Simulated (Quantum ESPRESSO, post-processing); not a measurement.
# 2H-VS2, 1 layer: k-mesh convergence, part 3 of 3

Which setting serves for 2H-VS2, 1 layer? The runs below step through one kind of setting.

Quantum ESPRESSO 7.5; plane-wave DFT, PBE, SPMS norm-conserving pseudopotentials.

So far. Step 5 (Ground state: 9×9×1 points): Counted from each run's own zero (the Fermi level), the vacuum level differs from the first run's by +8 meV.

**6. Ground state: 6×6×1 points**

Input file c4.in:

```
&control
  prefix = 'c4'
  outdir = './out'
  pseudo_dir = './pseudo'
  calculation = 'scf'
  tprnfor = .true.
/
&system
  ibrav = 0
  nat = 3
  ntyp = 2
  ecutwfc = 60
  ecutrho = 240
  occupations = 'smearing'
  smearing = 'fd'
  degauss = 0.004
  assume_isolated = 'esm'
  esm_bc = 'bc1'
  nspin = 2
  starting_magnetization(2) = 0.17
/
&electrons
  conv_thr = 1e-07
  mixing_beta = 0.4
  electron_maxstep = 120
  mixing_mode = 'local-TF'
/
ATOMIC_SPECIES
  S   32.0600  16_S_6_1.8_1.9_pbe_n_v1.0.upf
  V   50.9415  23_V_13_1.6_1.9_pbe_n_v1.0.upf
CELL_PARAMETERS angstrom
  3.17000000000000 0.00000000000000 0.00000000000000
  -1.58500000000000 2.74530052999667 0.00000000000000
  0.00000000000000 0.00000000000000 20.24849236826357
ATOMIC_POSITIONS crystal
  S   0.333333333333 0.666666666667 -0.080215660237
  V   0.000000000000 0.000000000000 0.000000000000
  S   0.333333333333 0.666666666667 0.080215660237
K_POINTS automatic
  6 6 1 0 0 0
```

Started as:

```
OMP_NUM_THREADS=1 mpirun -n 4 pw.x -nk 2 -in c4.in > c4.out
```

The log of the run:

```text
[banner, memory and clock lines left out]
Program PWSCF v.7.5 starts
[...]
Message from routine setup:
[...]
number of electrons       =        25.00
     number of Kohn-Sham states=           17
     kinetic-energy cutoff     =      60.0000  Ry
     charge density cutoff     =     240.0000  Ry
[...]
number of k points=     7  Fermi-Dirac smearing, width (Ry)=  0.0040
[...]
Dense  grid:    74655 G-vectors     FFT dimensions: (  30,  30, 192)
[...]
negative rho (up, down):  6.518E-06 4.869E-06
     Starting wfcs are   18 randomized atomic wfcs
[...]
estimated scf accuracy    <       0.11231592 Ry
     total magnetization       =     1.00 Bohr mag/cell
     absolute magnetization    =     1.62 Bohr mag/cell
[...]
estimated scf accuracy    <       0.05367922 Ry
     total magnetization       =     1.00 Bohr mag/cell
     absolute magnetization    =     1.60 Bohr mag/cell
[...]
estimated scf accuracy    <       0.03681068 Ry
     total magnetization       =     1.00 Bohr mag/cell
     absolute magnetization    =     1.55 Bohr mag/cell
[...]
estimated scf accuracy    <       0.00662890 Ry
     total magnetization       =     0.98 Bohr mag/cell
     absolute magnetization    =     1.41 Bohr mag/cell
[...]
estimated scf accuracy    <       0.00460603 Ry
     total magnetization       =     0.99 Bohr mag/cell
     absolute magnetization    =     1.42 Bohr mag/cell
[...]
estimated scf accuracy    <       0.00262365 Ry
     total magnetization       =     0.99 Bohr mag/cell
     absolute magnetization    =     1.42 Bohr mag/cell
[...]
estimated scf accuracy    <       0.00495812 Ry
     total magnetization       =     0.99 Bohr mag/cell
     absolute magnetization    =     1.44 Bohr mag/cell
[...]
estimated scf accuracy    <       0.00308346 Ry
     total magnetization       =     0.99 Bohr mag/cell
     absolute magnetization    =     1.42 Bohr mag/cell
[...]
estimated scf accuracy    <       0.00260090 Ry
     total magnetization       =     0.99 Bohr mag/cell
     absolute magnetization    =     1.42 Bohr mag/cell
[...]
negative rho (up, down):  4.519E-10 5.540E-08
[...]
estimated scf accuracy    <       0.00046976 Ry
     total magnetization       =     0.99 Bohr mag/cell
     absolute magnetization    =     1.42 Bohr mag/cell
[...]
estimated scf accuracy    <       0.00061184 Ry
     total magnetization       =     0.99 Bohr mag/cell
     absolute magnetization    =     1.43 Bohr mag/cell
[...]
negative rho (up, down):  6.043E-04 6.254E-04
[...]
estimated scf accuracy    <       0.00180895 Ry
     total magnetization       =     0.99 Bohr mag/cell
     absolute magnetization    =     1.43 Bohr mag/cell
[...]
negative rho (up, down):  6.585E-04 6.815E-04
[...]
estimated scf accuracy    <       0.00076345 Ry
     total magnetization       =     0.99 Bohr mag/cell
     absolute magnetization    =     1.42 Bohr mag/cell
[...]
negative rho (up, down):  2.295E-04 2.383E-04
[...]
estimated scf accuracy    <       0.00016653 Ry
     total magnetization       =     0.99 Bohr mag/cell
     absolute magnetization    =     1.42 Bohr mag/cell
[...]
negative rho (up, down):  1.646E-04 1.710E-04
[...]
estimated scf accuracy    <       0.00000329 Ry
     total magnetization       =     0.99 Bohr mag/cell
     absolute magnetization    =     1.41 Bohr mag/cell
[...]
negative rho (up, down):  2.482E-05 2.588E-05
[...]
estimated scf accuracy    <       0.00001696 Ry
     total magnetization       =     0.99 Bohr mag/cell
     absolute magnetization    =     1.41 Bohr mag/cell
[...]
negative rho (up, down):  6.277E-06 6.319E-06
[...]
estimated scf accuracy    <       0.00000298 Ry
     total magnetization       =     0.99 Bohr mag/cell
     absolute magnetization    =     1.41 Bohr mag/cell
[...]
negative rho (up, down):  1.666E-05 1.676E-05
[...]
estimated scf accuracy    <       0.00000161 Ry
     total magnetization       =     0.99 Bohr mag/cell
     absolute magnetization    =     1.41 Bohr mag/cell
[...]
negative rho (up, down):  1.938E-06 1.983E-06
[...]
estimated scf accuracy    <       0.00000357 Ry
     total magnetization       =     0.99 Bohr mag/cell
     absolute magnetization    =     1.41 Bohr mag/cell
[...]
estimated scf accuracy    <       0.00000064 Ry
     total magnetization       =     0.99 Bohr mag/cell
     absolute magnetization    =     1.41 Bohr mag/cell
[...]
estimated scf accuracy    <       0.00000062 Ry
     total magnetization       =     0.99 Bohr mag/cell
     absolute magnetization    =     1.40 Bohr mag/cell
[...]
estimated scf accuracy    <       0.00000032 Ry
     total magnetization       =     0.99 Bohr mag/cell
     absolute magnetization    =     1.40 Bohr mag/cell
[...]
negative rho (up, down):  8.531E-07 9.004E-07
[...]
estimated scf accuracy    <       0.00000017 Ry
     total magnetization       =     0.99 Bohr mag/cell
     absolute magnetization    =     1.40 Bohr mag/cell
[...]
the Fermi energy is    -5.8865 ev
!    total energy              =    -190.56693691 Ry
     estimated scf accuracy    <       0.00000001 Ry
     smearing contrib. (-TS)   =      -0.00022270 Ry
     internal energy E=F+TS    =    -190.56671420 Ry
[...]
one-electron contribution =     608.87272327 Ry
     hartree contribution      =    -308.58077951 Ry
     xc contribution           =     -34.85778713 Ry
     ewald contribution        =    -456.00087083 Ry
     total magnetization       =     0.99 Bohr mag/cell
     absolute magnetization    =     1.40 Bohr mag/cell
     convergence has been achieved in  24 iterations
[...]
Total force =     0.100184     Total SCF correction =     0.000332
[...]
```

Elapsed: 34 s, on 4 MPI ranks of Arm Neoverse V1, shared host; peak memory 0.39 GiB; 2.3 min of CPU time.

This step gave:

| Property | Result |
| --- | --- |
| free energy | -2592.7953 eV |
| energy at zero smearing | -2592.7937 eV |
| Fermi energy | -5.886 eV |
| site moments | -0.0811, 0.9488, -0.0811 μB |
| vacuum line at the lower end of the cell, over the Fermi level | 5.886 eV |
| vacuum line at the upper end of the cell, over the Fermi level | 5.887 eV |

The program's own clock; routines nest. Time by routine:

```csv
routine,wall time (s),calls
PWSCF,33.8,1
electrons,32.99,1
c_bands,23.59,25
cegterg,21.78,175
h_psi,18.76,961
fftw,17.34,21911
vloc_psi,16.32,961
mix_rho,4.62,25
sum_band,2.98,25
ffts,2.65,2399
v_of_rho,1.63,25
calbec,1.24,989
h_psi:calbec,1.19,961
add_vuspsi,1.19,961
```

Counted from each run's own zero (the Fermi level), the vacuum level differs from the first run's by -1 meV.

**7. Ground state: 4×4×1 points**

c5.in, as its differences from the input of step 6:

```diff
@@ -1,3 +1,3 @@
 &control
-  prefix = 'c4'
+  prefix = 'c5'
   outdir = './out'
@@ -39,2 +39,2 @@
 K_POINTS automatic
-  6 6 1 0 0 0
+  4 4 1 0 0 0
```

Started as:

```
OMP_NUM_THREADS=1 mpirun -n 4 pw.x -nk 1 -in c5.in > c5.out
```

The log of the run:

```text
[banner, memory and clock lines left out]
Program PWSCF v.7.5 starts
[...]
Message from routine setup:
[...]
number of electrons       =        25.00
     number of Kohn-Sham states=           17
     kinetic-energy cutoff     =      60.0000  Ry
     charge density cutoff     =     240.0000  Ry
[...]
number of k points=     4  Fermi-Dirac smearing, width (Ry)=  0.0040
[...]
Dense  grid:    74655 G-vectors     FFT dimensions: (  30,  30, 192)
[...]
negative rho (up, down):  6.518E-06 4.869E-06
     Starting wfcs are   18 randomized atomic wfcs
[...]
estimated scf accuracy    <       0.11170404 Ry
     total magnetization       =     1.00 Bohr mag/cell
     absolute magnetization    =     1.63 Bohr mag/cell
[...]
estimated scf accuracy    <       0.05582936 Ry
     total magnetization       =     1.00 Bohr mag/cell
     absolute magnetization    =     1.60 Bohr mag/cell
[...]
estimated scf accuracy    <       0.03791159 Ry
     total magnetization       =     1.00 Bohr mag/cell
     absolute magnetization    =     1.55 Bohr mag/cell
[...]
estimated scf accuracy    <       0.00722144 Ry
     total magnetization       =     1.00 Bohr mag/cell
     absolute magnetization    =     1.42 Bohr mag/cell
[...]
estimated scf accuracy    <       0.00625020 Ry
     total magnetization       =     1.00 Bohr mag/cell
     absolute magnetization    =     1.43 Bohr mag/cell
[...]
estimated scf accuracy    <       0.00362925 Ry
     total magnetization       =     1.00 Bohr mag/cell
     absolute magnetization    =     1.44 Bohr mag/cell
[...]
estimated scf accuracy    <       0.00843239 Ry
     total magnetization       =     1.00 Bohr mag/cell
     absolute magnetization    =     1.45 Bohr mag/cell
[...]
estimated scf accuracy    <       0.00592242 Ry
     total magnetization       =     1.00 Bohr mag/cell
     absolute magnetization    =     1.42 Bohr mag/cell
[...]
estimated scf accuracy    <       0.00491843 Ry
     total magnetization       =     1.00 Bohr mag/cell
     absolute magnetization    =     1.42 Bohr mag/cell
[...]
estimated scf accuracy    <       0.00044801 Ry
     total magnetization       =     1.00 Bohr mag/cell
     absolute magnetization    =     1.43 Bohr mag/cell
[...]
negative rho (up, down):  8.676E-04 8.982E-04
[...]
estimated scf accuracy    <       0.00052922 Ry
     total magnetization       =     1.00 Bohr mag/cell
     absolute magnetization    =     1.43 Bohr mag/cell
[...]
negative rho (up, down):  7.031E-04 7.359E-04
[...]
estimated scf accuracy    <       0.00010500 Ry
     total magnetization       =     1.00 Bohr mag/cell
     absolute magnetization    =     1.44 Bohr mag/cell
[...]
negative rho (up, down):  1.414E-04 1.472E-04
[...]
estimated scf accuracy    <       0.00003020 Ry
     total magnetization       =     1.00 Bohr mag/cell
     absolute magnetization    =     1.43 Bohr mag/cell
[...]
negative rho (up, down):  1.275E-04 1.352E-04
[...]
estimated scf accuracy    <       0.00028149 Ry
     total magnetization       =     1.00 Bohr mag/cell
     absolute magnetization    =     1.42 Bohr mag/cell
[...]
negative rho (up, down):  4.446E-05 4.653E-05
[...]
estimated scf accuracy    <       0.00002965 Ry
     total magnetization       =     1.00 Bohr mag/cell
     absolute magnetization    =     1.42 Bohr mag/cell
[...]
negative rho (up, down):  5.249E-06 5.328E-06
[...]
estimated scf accuracy    <       0.00002001 Ry
     total magnetization       =     1.00 Bohr mag/cell
     absolute magnetization    =     1.42 Bohr mag/cell
[...]
negative rho (up, down):  5.369E-06 5.525E-06
[...]
estimated scf accuracy    <       0.00000544 Ry
     total magnetization       =     1.00 Bohr mag/cell
     absolute magnetization    =     1.42 Bohr mag/cell
[...]
negative rho (up, down):  8.831E-06 9.481E-06
[...]
estimated scf accuracy    <       0.00000491 Ry
     total magnetization       =     1.00 Bohr mag/cell
     absolute magnetization    =     1.42 Bohr mag/cell
[...]
negative rho (up, down):  1.034E-05 1.097E-05
[...]
estimated scf accuracy    <       0.00000482 Ry
     total magnetization       =     1.00 Bohr mag/cell
     absolute magnetization    =     1.42 Bohr mag/cell
[...]
negative rho (up, down):  5.247E-06 5.717E-06
[...]
estimated scf accuracy    <       0.00000347 Ry
     total magnetization       =     1.00 Bohr mag/cell
     absolute magnetization    =     1.42 Bohr mag/cell
[...]
negative rho (up, down):  3.668E-06 4.052E-06
[...]
estimated scf accuracy    <       0.00000181 Ry
     total magnetization       =     1.00 Bohr mag/cell
     absolute magnetization    =     1.42 Bohr mag/cell
[...]
negative rho (up, down):  7.457E-06 7.943E-06
[...]
estimated scf accuracy    <       0.00000144 Ry
     total magnetization       =     1.00 Bohr mag/cell
     absolute magnetization    =     1.42 Bohr mag/cell
[...]
negative rho (up, down):  1.059E-05 1.085E-05
[...]
estimated scf accuracy    <       0.00000078 Ry
     total magnetization       =     1.00 Bohr mag/cell
     absolute magnetization    =     1.42 Bohr mag/cell
[...]
negative rho (up, down):  1.729E-05 1.741E-05
[...]
estimated scf accuracy    <       0.00000075 Ry
     total magnetization       =     1.00 Bohr mag/cell
     absolute magnetization    =     1.41 Bohr mag/cell
[...]
negative rho (up, down):  1.041E-05 1.051E-05
[...]
estimated scf accuracy    <       0.00000075 Ry
     total magnetization       =     1.00 Bohr mag/cell
     absolute magnetization    =     1.41 Bohr mag/cell
[...]
the Fermi energy is    -5.9279 ev
!    total energy              =    -190.56735622 Ry
     estimated scf accuracy    <       0.00000001 Ry
     smearing contrib. (-TS)   =      -0.00008827 Ry
     internal energy E=F+TS    =    -190.56726795 Ry
[...]
one-electron contribution =     608.83219990 Ry
     hartree contribution      =    -308.53639194 Ry
     xc contribution           =     -34.86220508 Ry
     ewald contribution        =    -456.00087083 Ry
     total magnetization       =     1.00 Bohr mag/cell
     absolute magnetization    =     1.41 Bohr mag/cell
     convergence has been achieved in  26 iterations
[...]
Total force =     0.102998     Total SCF correction =     0.000252
[...]
```

It took 20 s on 4 MPI ranks; peak memory 0.3 GiB.

Read from the output:

* free energy: -2592.8010 eV
* energy at zero smearing: -2592.8004 eV
* Fermi energy: -5.928 eV
* magnetization: 1 μB
* absolute magnetization: 1.41 μB
* site moments: -0.0819, 0.9473, -0.0819 μB
* vacuum line at the lower end of the cell, over the Fermi level: 5.928 eV
* vacuum line at the upper end of the cell, over the Fermi level: 5.928 eV

The program's own clock; routines nest. Time by routine:

```csv
routine,wall time (s),calls
PWSCF,19.04,1
electrons,18.41,1
c_bands,12.92,27
cegterg,12.31,216
h_psi,10.56,1030
fftw,9.86,24658
vloc_psi,9.17,1030
mix_rho,2.74,27
sum_band,1.82,27
ffts,1.54,2647
v_of_rho,0.94,27
calbec,0.72,1062
h_psi:calbec,0.69,1030
add_vuspsi,0.66,1030
```

Counted from each run's own zero (the Fermi level), the vacuum level differs from the first run's by +40 meV.

**8. The series side by side**

All levels:

| level | vacuum level over the Fermi level (eV) | its change from the first (meV) | energy from the first (meV an atom) | SCF iterations | wall time (s) | peak memory (GiB) | CPU time (s) |
| --- | --- | --- | --- | --- | --- | --- | --- |
| 23×23×1 points | 5.888 | 0 | 0 | 22 | 201.9 | 0.76 | 807 |
| 17×17×1 points | 5.888 | 0.2 | 0.008186 | 24 | 134.1 | 0.66 | 535.8 |
| 12×12×1 points | 5.893 | 5.3 | 0.0971 | 23 | 83.16 | 0.55 | 332.3 |
| 9×9×1 points | 5.895 | 7.5 | 0.4317 | 24 | 56.85 | 0.56 | 227.1 |
| 6×6×1 points | 5.887 | -1.3 | 2.438 | 24 | 34.34 | 0.39 | 137.1 |
| 4×4×1 points | 5.928 | 40.1 | 0.2311 | 26 | 19.57 | 0.3 | 78.01 |

**9. Results**

| Quantity | Value |
| --- | --- |
| vacuum level over the Fermi level, 23×23×1 points | 5.888 eV |
| cheapest step of the main series that, with all steps before it, keeps the vacuum level within 20 meV of the first | 6×6×1 points: -1 meV, 2.3 min of CPU time against 13 min |
| setting with the largest shift of the level | 4×4×1 points: +40 meV |

**Reading.** The cheapest step of the main series that, with all steps before it, keeps the vacuum level within 20 meV of the first is 6×6×1 points: -1 meV, 2.3 min of CPU time against 13 min. Over the series the energy moves by up to 2.44 meV an atom and the vacuum level by up to 40 meV. The error doesn't fall steadily with the mesh, as is usual for a Fermi surface. The sheet is magnetic and may have a gap, in which case the Fermi level sits where the smearing puts it. The times come from a shared host and are rough. Peak memory is sampled during the run and can miss the peak. The geometry is as built, not relaxed.

[Logs are printed without paths, hosts, clocks, repeated set-up lines and the standing remarks that a program may print on its own settings, such as how far it seeks lower states.]

[Hosts, paths, dates, database ids (printed as entryN), source tags and the programs' standing remarks are cut or masked in the printed files.]

[Maps of the electrostatic potential energy from the unnamed code leave out the sawtooth potential of an applied field or a dipole correction, so their vacuum need not be flat; planar profiles and work functions include it.]
